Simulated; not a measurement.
GaP wire along [110], 16 atoms a period, H-terminated: electronic bands.

Level of theory: DFT PBE, plane waves, PAW; bands of a perfect wire; PAW set soft_1. Settings: cutoff 420 eV, 1×1×21 k-mesh, Fermi-Dirac occupations, smearing width 0.05 eV, PAW set soft 1. The program's warnings: xc potential rough in thin density.

Electronic bands along the path, in eV, zero at the Fermi level; v1 is the highest filled band, c1 the lowest empty one:

| point | v4 | v3 | v2 | v1 | c1 | c2 | c3 | c4 |
| --- | --- | --- | --- | --- | --- | --- | --- | --- |
| Γ | -2.28 | -2.18 | -2.06 | -0.48 | 0.48 | 0.63 | 0.69 | 0.92 |
| halfway | -2.71 | -2.52 | -2.49 | -1.92 | 1.54 | 1.63 | 1.67 | 1.81 |
| Z | -3.10 | -3.10 | -2.86 | -2.55 | 1.05 | 1.32 | 1.42 | 1.48 |

Question: What does this show?

The 156 valence electrons fill 78 bands exactly, which allows a gap. The path shows a direct gap of 0.95 eV (valence top at Γ, conduction bottom at Γ).

The run (SCF, bands and DOS, PBE, Ga2P2H3, 28 atoms, k-mesh 1×1×21, cutoff 420 eV) took 6 min on 4 threads of Arm Neoverse V1, shared host.

[Hosts, paths, dates, database ids (printed as entryN), source tags and the programs' standing remarks are cut or masked in the printed files.]
